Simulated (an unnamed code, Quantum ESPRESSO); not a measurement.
# bismuthene, 1 layer in an electric field, part 3 of 6

Wanted: polarisability and gap of bismuthene, 1 layer against a perpendicular field.

Quantum ESPRESSO 7.5; plane-wave DFT, PBE, GBRV ultrasoft pseudopotentials; geometry and cross-check by the unnamed code with PAW datasets.

So far. Step 3 (SCF with pw.x: no field): The run needed 12 iterations to bring the estimated error under 1e-09 Ry; the largest force on any atom, held or free, is 0.01 eV/Å. Step 4 (Potential by pp.x): The vacuum is flat to 0.2 meV/Å, so its level is well defined. Inside the slab the curve depends on the local part of the pseudopotentials; only the vacuum level has a meaning of its own.

## (5) Band structure: no field

A bands run reads the converged density and follows the path given under K_POINTS.

Input file f0.bands.in:

```
&control
  prefix = 'f0.bands'
  outdir = './out'
  pseudo_dir = './pseudo'
  calculation = 'bands'
  tefield = .true.
  dipfield = .true.
/
&system
  ibrav = 0
  nat = 2
  ntyp = 1
  ecutwfc = 40
  ecutrho = 200
  occupations = 'smearing'
  smearing = 'fd'
  degauss = 0.004
  edir = 3
  emaxpos = 0.97
  eopreg = 0.04
  eamp = 0.0
  nbnd = 21
/
&electrons
  conv_thr = 1e-07
  mixing_beta = 0.4
  electron_maxstep = 120
  mixing_mode = 'local-TF'
/
ATOMIC_SPECIES
  Bi  208.9804  bi_pbe_v1.uspp.F.UPF
CELL_PARAMETERS angstrom
  4.34877137279949 -0.00000000000000 0.00000000000000
  -2.17438568639975 3.76614648409489 -0.00000000000000
  0.00000000000000 0.00000000000000 18.74000000000000
ATOMIC_POSITIONS crystal
  Bi  0.666666666667 0.333333333333 0.454114182466
  Bi  0.333333333333 0.666666666667 0.545885817534
K_POINTS crystal_b
4
  0.0000000000 0.0000000000 0.0000000000 14
  0.5000000000 0.0000000000 0.0000000000 14
  0.3333333333 0.3333333333 0.0000000000 14
  0.0000000000 0.0000000000 0.0000000000 1
```

Run with:

```bash
cp -r out/f0.save out/f0.bands.save
cp out/f0.xml out/f0.bands.xml
OMP_NUM_THREADS=1 mpirun -n 4 pw.x -nk 4 -in f0.bands.in > f0.bands.out
```

The program printed:

```text
[banner, memory and clock lines left out]
Program PWSCF v.7.5 starts

          URL

     Presently no symmetry can be used with electric field

     Atomic positions and unit cell read from directory:
     ./out/f0.bands.save/

     G-vector sticks info

     bravais-lattice index     =            0
     lattice parameter (alat)  =       8.2180  a.u.
     unit-cell volume          =    2071.2378 (a.u.)^3
     number of atoms/cell      =            2
     number of atomic types    =            1
     number of electrons       =        30.00
     number of Kohn-Sham states=           21
     kinetic-energy cutoff     =      40.0000  Ry
     charge density cutoff     =     200.0000  Ry
     Exchange-correlation= SLA  PW   PBE  PBE
                           (   1   4   3   4   0   0   0)

     celldm(1)=   8.217987  celldm(2)=   0.000000  celldm(3)=   0.000000
     celldm(4)=   0.000000  celldm(5)=   0.000000  celldm(6)=   0.000000

     crystal axes: (cart. coord. in units of alat)
               a(1) = (   1.000000  -0.000000   0.000000 )
               a(2) = (  -0.500000   0.866025  -0.000000 )
               a(3) = (   0.000000   0.000000   4.309263 )

     reciprocal axes: (cart. coord. in units 2 pi/alat)
               b(1) = (  1.000000  0.577350 -0.000000 )
               b(2) = (  0.000000  1.154701 -0.000000 )
               b(3) = (  0.000000  0.000000  0.232058 )

     PseudoPot. # 1 for Bi read from file:
     ./pseudo/bi_pbe_v1.uspp.F.UPF
     Pseudo is Ultrasoft + core correction, Zval = 15.0
     Generated by new atomic code, or converted to UPF format
     Using radial grid of  899 points,  6 beta functions with:
                l(1) =   0
                l(2) =   0
                l(3) =   1
                l(4) =   1
                l(5) =   2
                l(6) =   2
     Q(r) pseudized with  6 coefficients,  rinner =    1.000   1.000   1.000
                                                       1.000   1.000

     atomic species   valence    mass     pseudopotential
     Bi               15.00   208.98040     Bi( 1.00)

     No symmetry found

   Cartesian axes

     site n.     atom                  positions (alat units)
         1        Bi     tau(   1) = (   0.5000000   0.2886751   1.9568975  )
         2        Bi     tau(   2) = (  -0.0000000   0.5773503   2.3523656  )

     number of k points=    43  Fermi-Dirac smearing, width (Ry)=  0.0040
                       cart. coord. in units 2pi/alat
        k(    1) = (   0.0000000   0.0000000   0.0000000), wk =   0.0465116
        k(    2) = (   0.0357143   0.0206197   0.0000000), wk =   0.0465116
        k(    3) = (   0.0714286   0.0412393   0.0000000), wk =   0.0465116
        k(    4) = (   0.1071429   0.0618590   0.0000000), wk =   0.0465116
        k(    5) = (   0.1428571   0.0824786   0.0000000), wk =   0.0465116
        k(    6) = (   0.1785714   0.1030983   0.0000000), wk =   0.0465116
        k(    7) = (   0.2142857   0.1237179   0.0000000), wk =   0.0465116
        k(    8) = (   0.2500000   0.1443376   0.0000000), wk =   0.0465116
        k(    9) = (   0.2857143   0.1649572   0.0000000), wk =   0.0465116
        k(   10) = (   0.3214286   0.1855769   0.0000000), wk =   0.0465116
        k(   11) = (   0.3571429   0.2061965   0.0000000), wk =   0.0465116
        k(   12) = (   0.3928571   0.2268162   0.0000000), wk =   0.0465116
        k(   13) = (   0.4285714   0.2474358   0.0000000), wk =   0.0465116
        k(   14) = (   0.4642857   0.2680555   0.0000000), wk =   0.0465116
        k(   15) = (   0.5000000   0.2886751   0.0000000), wk =   0.0465116
        k(   16) = (   0.4880952   0.3092948   0.0000000), wk =   0.0465116
        k(   17) = (   0.4761905   0.3299144   0.0000000), wk =   0.0465116
        k(   18) = (   0.4642857   0.3505341   0.0000000), wk =   0.0465116
        k(   19) = (   0.4523810   0.3711537   0.0000000), wk =   0.0465116
        k(   20) = (   0.4404762   0.3917734   0.0000000), wk =   0.0465116
        k(   21) = (   0.4285714   0.4123930   0.0000000), wk =   0.0465116
        k(   22) = (   0.4166667   0.4330127   0.0000000), wk =   0.0465116
        k(   23) = (   0.4047619   0.4536324   0.0000000), wk =   0.0465116
        k(   24) = (   0.3928571   0.4742520   0.0000000), wk =   0.0465116
        k(   25) = (   0.3809524   0.4948717   0.0000000), wk =   0.0465116
        k(   26) = (   0.3690476   0.5154913   0.0000000), wk =   0.0465116
        k(   27) = (   0.3571429   0.5361110   0.0000000), wk =   0.0465116
        k(   28) = (   0.3452381   0.5567306   0.0000000), wk =   0.0465116
        k(   29) = (   0.3333333   0.5773503   0.0000000), wk =   0.0465116
        k(   30) = (   0.3095238   0.5361110   0.0000000), wk =   0.0465116
        k(   31) = (   0.2857143   0.4948717   0.0000000), wk =   0.0465116
        k(   32) = (   0.2619048   0.4536324   0.0000000), wk =   0.0465116
        k(   33) = (   0.2380952   0.4123930   0.0000000), wk =   0.0465116
        k(   34) = (   0.2142857   0.3711537   0.0000000), wk =   0.0465116
        k(   35) = (   0.1904762   0.3299144   0.0000000), wk =   0.0465116
        k(   36) = (   0.1666667   0.2886751   0.0000000), wk =   0.0465116
        k(   37) = (   0.1428571   0.2474358   0.0000000), wk =   0.0465116
        k(   38) = (   0.1190476   0.2061965   0.0000000), wk =   0.0465116
        k(   39) = (   0.0952381   0.1649572   0.0000000), wk =   0.0465116
        k(   40) = (   0.0714286   0.1237179   0.0000000), wk =   0.0465116
        k(   41) = (   0.0476190   0.0824786   0.0000000), wk =   0.0465116
        k(   42) = (   0.0238095   0.0412393   0.0000000), wk =   0.0465116
        k(   43) = (   0.0000000   0.0000000   0.0000000), wk =   0.0465116

     Dense  grid:    98949 G-vectors     FFT dimensions: (  40,  40, 160)

     Smooth grid:    70907 G-vectors     FFT dimensions: (  36,  36, 144)

     Check: negative core charge=   -0.000006

     The potential is recalculated from file :
     ./out/f0.bands.save/charge-density

     negative rho (up, down):  8.801E-02 0.000E+00

     Adding external electric field

     Computed dipole along edir(3) :
        Dipole                0.0000 Ry au,          0.0001 Debye
        Dipole field          0.0000 Ry au,

        Potential amp.       -0.0000 Ry
        Total length         33.9969 bohr

     Starting wfcs are   18 randomized atomic wfcs +    3 random wfcs

     Band Structure Calculation
     Davidson diagonalization with overlap

     ethr =  3.33E-10,  avg # of iterations = 47.6

     End of band structure calculation

          k = 0.0000 0.0000 0.0000 (  8885 PWs)   bands (ev):

[...]
-23.5840 -23.4866 -23.4682 -23.3955 -23.3825 -23.3565 -23.3438 -23.3350
   -23.2808 -23.1918 -11.9918 -10.4024  -4.0187  -2.5339  -2.3818   0.2569
     1.3507   2.2148   3.8863   4.4031   4.7401

          k = 0.4643 0.2681 0.0000 (  8870 PWs)   bands (ev):

   -23.5835 -23.4837 -23.4612 -23.3860 -23.3743 -23.3655 -23.3512 -23.3461
   -23.2810 -23.1921 -11.8807 -10.5097  -4.0391  -2.6138  -2.4184   0.3426
     1.2550   2.2126   3.8627   4.6745   4.9764

          k = 0.5000 0.2887 0.0000 (  8874 PWs)   bands (ev):

   -23.5834 -23.4832 -23.4580 -23.3790 -23.3722 -23.3698 -23.3549 -23.3509
   -23.2811 -23.1921 -11.8385 -10.5508  -4.0448  -2.6417  -2.4307   0.3770
     1.2177   2.2117   3.8514   4.8285   5.1136

          k = 0.4881 0.3093 0.0000 (  8880 PWs)   bands (ev):

   -23.5834 -23.4828 -23.4578 -23.3797 -23.3748 -23.3672 -23.3542 -23.3511
   -23.2813 -23.1923 -11.8348 -10.5535  -4.0434  -2.6416  -2.4521   0.4091
     1.2142   2.1913   3.8585   4.8486   5.1183

          k = 0.4762 0.3299 0.0000 (  8864 PWs)   bands (ev):

   -23.5832 -23.4817 -23.4570 -23.3817 -23.3784 -23.3637 -23.3524 -23.3517
   -23.2818 -23.1926 -11.8237 -10.5617  -4.0392  -2.6415  -2.5124   0.5013
     1.2025   2.1353   3.8802   4.9036   5.1325

          k = 0.4643 0.3505 0.0000 (  8848 PWs)   bands (ev):

   -23.5832 -23.4798 -23.4557 -23.3844 -23.3821 -23.3603 -23.3528 -23.3498
   -23.2828 -23.1931 -11.8052 -10.5755  -4.0330  -2.6417  -2.6016   0.6430
     1.1793   2.0575   3.9171   4.9812   5.1563

          k = 0.4524 0.3712 0.0000 (  8838 PWs)   bands (ev):

   -23.5830 -23.4772 -23.4538 -23.3877 -23.3857 -23.3574 -23.3540 -23.3468
   -23.2843 -23.1938 -11.7793 -10.5950  -4.0260  -2.7070  -2.6430   0.8204
     1.1397   1.9755   3.9705   5.0680   5.1897

          k = 0.4405 0.3918 0.0000 (  8850 PWs)   bands (ev):

   -23.5829 -23.4740 -23.4515 -23.3913 -23.3894 -23.3574 -23.3529 -23.3436
   -23.2861 -23.1946 -11.7463 -10.6206  -4.0198  -2.8165  -2.6462   1.0196
     1.0790   1.9058   4.0422   5.1551   5.2331

          k = 0.4286 0.4124 0.0000 (  8850 PWs)   bands (ev):

   -23.5827 -23.4702 -23.4485 -23.3951 -23.3931 -23.3598 -23.3499 -23.3403
   -23.2883 -23.1956 -11.7062 -10.6524  -4.0168  -2.9192  -2.6524   0.9966
     1.2276   1.8588   4.1342   5.2392   5.2867

          k = 0.4167 0.4330 0.0000 (  8856 PWs)   bands (ev):

   -23.5826 -23.4659 -23.4450 -23.3990 -23.3967 -23.3631 -23.3469 -23.3370
   -23.2909 -23.1966 -11.6591 -10.6909  -4.0196  -3.0062  -2.6630   0.8980
     1.4320   1.8367   4.2491   5.3206   5.3511

          k = 0.4048 0.4536 0.0000 (  8862 PWs)   bands (ev):

   -23.5824 -23.4610 -23.4409 -23.4029 -23.4003 -23.3670 -23.3439 -23.3337
   -23.2938 -23.1975 -11.6053 -10.7362  -4.0302  -3.0704  -2.6794   0.7927
     1.6213   1.8361   4.3885   5.4004   5.4264

          k = 0.3929 0.4743 0.0000 (  8862 PWs)   bands (ev):

   -23.5822 -23.4557 -23.4363 -23.4068 -23.4039 -23.3716 -23.3411 -23.3305
   -23.2970 -23.1984 -11.5450 -10.7886  -4.0492  -3.1079  -2.7030   0.6902
     1.7854   1.8518   4.5521   5.4332   5.4784

          k = 0.3810 0.4949 0.0000 (  8862 PWs)   bands (ev):

   -23.5820 -23.4500 -23.4311 -23.4106 -23.4073 -23.3768 -23.3385 -23.3273
   -23.3005 -23.1991 -11.4784 -10.8481  -4.0745  -3.1184  -2.7350   0.5985
     1.8792   1.9158   4.7349   5.3455   5.5514

          k = 0.3690 0.5155 0.0000 (  8862 PWs)   bands (ev):

   -23.5819 -23.4441 -23.4254 -23.4143 -23.4107 -23.3827 -23.3361 -23.3241
   -23.3042 -23.1998 -11.4059 -10.9149  -4.1019  -3.1042  -2.7762   0.5231
     1.9147   2.0072   4.9198   5.2771   5.6100

          k = 0.3571 0.5361 0.0000 (  8856 PWs)   bands (ev):

   -23.5817 -23.4381 -23.4201 -23.4166 -23.4141 -23.3892 -23.3340 -23.3211
   -23.3081 -23.2002 -11.3278 -10.9888  -4.1265  -3.0693  -2.8268   0.4676
     1.9551   2.0573   5.0496   5.2830   5.6360

          k = 0.3452 0.5567 0.0000 (  8848 PWs)   bands (ev):

   -23.5816 -23.4326 -23.4211 -23.4173 -23.4112 -23.3962 -23.3323 -23.3181
   -23.3119 -23.2004 -11.2446 -11.0695  -4.1438  -3.0178  -2.8862   0.4341
     1.9981   2.0673   5.0712   5.4018   5.6096

          k = 0.3333 0.5774 0.0000 (  8862 PWs)   bands (ev):

   -23.5816 -23.4300 -23.4206 -23.4205 -23.4039 -23.4038 -23.3317 -23.3153
   -23.3152 -23.2005 -11.1566 -11.1566  -4.1501  -2.9532  -2.9532   0.4230
     2.0412   2.0412   5.0677   5.5281   5.5282

          k = 0.3095 0.5361 0.0000 (  8838 PWs)   bands (ev):

   -23.5817 -23.4345 -23.4275 -23.4195 -23.4091 -23.3872 -23.3355 -23.3178
   -23.3098 -23.2002 -11.3477 -10.9687  -4.1214  -3.1020  -2.7952   0.4650
     1.9040   2.1186   5.0838   5.2684   5.5620

          k = 0.2857 0.4949 0.0000 (  8854 PWs)   bands (ev):

   -23.5822 -23.4411 -23.4406 -23.4297 -23.3955 -23.3691 -23.3452 -23.3160
   -23.3046 -23.1993 -11.5564 -10.7692  -4.0308  -3.2537  -2.6123   0.5804
     1.6957   2.1692   4.9638   5.0089   5.4363

          k = 0.2619 0.4536 0.0000 (  8844 PWs)   bands (ev):

   -23.5829 -23.4598 -23.4464 -23.4351 -23.3817 -23.3571 -23.3499 -23.3132
   -23.2997 -23.1979 -11.7758 -10.5641  -3.8776  -3.3873  -2.4174   0.7495
     1.4599   2.1797   4.6506   4.7242   5.2380

          k = 0.2381 0.4124 0.0000 (  8824 PWs)   bands (ev):

   -23.5840 -23.4792 -23.4515 -23.4396 -23.3699 -23.3681 -23.3304 -23.3105
   -23.2948 -23.1962 -11.9987 -10.3605  -3.6656  -3.4833  -2.2228   0.9472
     1.2282   2.1494   4.3443   4.3950   4.9389

          k = 0.2143 0.3712 0.0000 (  8832 PWs)   bands (ev):

   -23.5853 -23.4985 -23.4561 -23.4437 -23.3831 -23.3551 -23.3126 -23.3080
   -23.2884 -23.1945 -12.2183 -10.1659  -3.5254  -3.4016  -2.0413   1.0233
     1.1381   2.0986   4.0572   4.0801   4.6805

          k = 0.1905 0.3299 0.0000 (  8842 PWs)   bands (ev):

   -23.5869 -23.5171 -23.4600 -23.4473 -23.3962 -23.3431 -23.3058 -23.3001
   -23.2774 -23.1928 -12.4284  -9.9877  -3.5007  -3.0942  -1.8859   0.8624
     1.2673   2.0702   3.7920   3.7988   4.4659

          k = 0.1667 0.2887 0.0000 (  8826 PWs)   bands (ev):

   -23.5886 -23.5345 -23.4631 -23.4506 -23.4088 -23.3322 -23.3039 -23.2938
   -23.2611 -23.1912 -12.6240  -9.8322  -3.4003  -2.7549  -1.7676   0.7585
     1.2814   2.0977   3.5344   3.5762   4.2880

          k = 0.1429 0.2474 0.0000 (  8832 PWs)   bands (ev):

   -23.5904 -23.5503 -23.4657 -23.4537 -23.4203 -23.3227 -23.3022 -23.2903
   -23.2439 -23.1898 -12.8007  -9.7033  -3.2196  -2.3989  -1.6910   0.7203
     1.1907   2.1378   3.3088   3.3919   4.1336

          k = 0.1190 0.2062 0.0000 (  8849 PWs)   bands (ev):

   -23.5922 -23.5641 -23.4677 -23.4570 -23.4301 -23.3147 -23.3009 -23.2878
   -23.2277 -23.1886 -12.9552  -9.6021  -2.9593  -2.0504  -1.6479   0.7516
     1.0363   2.1156   3.1155   3.2367   3.9916

          k = 0.0952 0.1650 0.0000 (  8861 PWs)   bands (ev):

   -23.5938 -23.5758 -23.4692 -23.4606 -23.4379 -23.3083 -23.2997 -23.2858
   -23.2135 -23.1877 -13.0849  -9.5271  -2.6248  -1.7778  -1.5840   0.8323
     0.8538   2.0072   2.9541   3.0936   3.8569

          k = 0.0714 0.1237 0.0000 (  8881 PWs)   bands (ev):

   -23.5952 -23.5850 -23.4703 -23.4645 -23.4432 -23.3035 -23.2989 -23.2843
   -23.2018 -23.1870 -13.1876  -9.4749  -2.2266  -1.7167  -1.3777   0.5665
     1.0242   1.8450   2.8232   2.9621   3.7277

          k = 0.0476 0.0825 0.0000 (  8889 PWs)   bands (ev):

   -23.5963 -23.5917 -23.4709 -23.4680 -23.4464 -23.3003 -23.2983 -23.2830
   -23.1932 -23.1865 -13.2620  -9.4413  -1.7814  -1.7242  -1.1817   0.2227
     1.2436   1.6884   2.7204   2.8582   3.6028

          k = 0.0238 0.0412 0.0000 (  8867 PWs)   bands (ev):

   -23.5969 -23.5958 -23.4712 -23.4705 -23.4479 -23.2984 -23.2979 -23.2821
   -23.1878 -23.1861 -13.3070  -9.4229  -1.7360  -1.3218  -1.0612  -0.1813
     1.4540   1.5837   2.6455   2.7935   3.4933

          k = 0.0000 0.0000 0.0000 (  8885 PWs)   bands (ev):

   -23.5972 -23.5972 -23.4713 -23.4713 -23.4484 -23.2979 -23.2979 -23.2819
   -23.1861 -23.1861 -13.3221  -9.4170  -1.7408  -1.0213  -1.0213  -0.4652
     1.5480   1.5480   2.6141   2.7718   3.4447

     XML data file, pseudopotentials, collected wavefunctions

```

Band numbers count within the set of bands kept for display. The electronic bands at the labelled points (eV, zero at the highest filled level of the SCF mesh; v1 is the highest filled band, c1 the lowest empty one):

| point | v3 | v2 | v1 | c1 | c2 | c3 | c4 |
| --- | --- | --- | --- | --- | --- | --- | --- |
| Γ | -0.72 | 0.00 | 0.00 | 0.56 | 2.57 | 2.57 | 3.64 |
| halfway | -2.37 | -0.85 | -0.82 | 0.99 | 2.80 | 3.15 | 4.31 |
| M | -3.02 | -1.62 | -1.41 | 1.40 | 2.24 | 3.23 | 4.87 |
| halfway | -3.00 | -1.98 | -1.64 | 1.92 | 2.45 | 2.86 | 5.27 |
| K | -3.13 | -1.93 | -1.93 | 1.44 | 3.06 | 3.06 | 6.09 |
| halfway | -2.38 | -1.73 | -0.75 | 1.78 | 2.30 | 3.12 | 4.56 |
| Γ | -0.72 | 0.00 | 0.00 | 0.56 | 2.57 | 2.57 | 3.64 |

The electronic bands as a text plot (rows in eV, shown from -3.1 to 4.5 only):

```
    4.3 |+      ++++                                  +++       +
    4.0 |  ++++++                                       ++++++
    3.7 |+++++                                               ++++
    3.4 |            ++++++++++               +
    3.0 |       +++++          +++    ++++++++ ++++++++++++
    2.7 |+++++++ +++++++          ++++      ++             ++++++
    2.4 | +++ +++       +++++      +          +    +++       +++
    2.1 |    +               ++++++            ++++   +++  ++
    1.8 |                       +  +++        +    ++++++++
    1.5 |    +++           +++++      ++++++++             ++
    1.1 |  ++   ++++ ++++++                                  +
    0.8 | +         +                                         ++
    0.5 |+                                                      +
    0.2 |
   -0.1 |*****                                               ****
   -0.4 |     ***                                        **** **
   -0.8 |***********                               **************
   -1.1 |    *      ****                       ****     *  **
   -1.4 |     **       *********              *       **
   -1.7 |       *          *************  ****      **   **
   -2.0 |        **               **********       *    *
   -2.3 |          *                        ************
   -2.7 |           ***                        ****
   -3.0 |              ************************
         Γ                   M           K                      Γ
```

Along this path the valence top lies at Γ and the conduction bottom at Γ.

(Part 3 of 6 ends here.)

[Logs are printed without paths, hosts, clocks, repeated set-up lines and the standing remarks that a program may print on its own settings, such as how far it seeks lower states.]

[Hosts, paths, dates, database ids (printed as entryN), source tags and the programs' standing remarks are cut or masked in the printed files.]

[Maps of the electrostatic potential energy from the unnamed code leave out the sawtooth potential of an applied field or a dipole correction, so their vacuum need not be flat; planar profiles and work functions include it.]
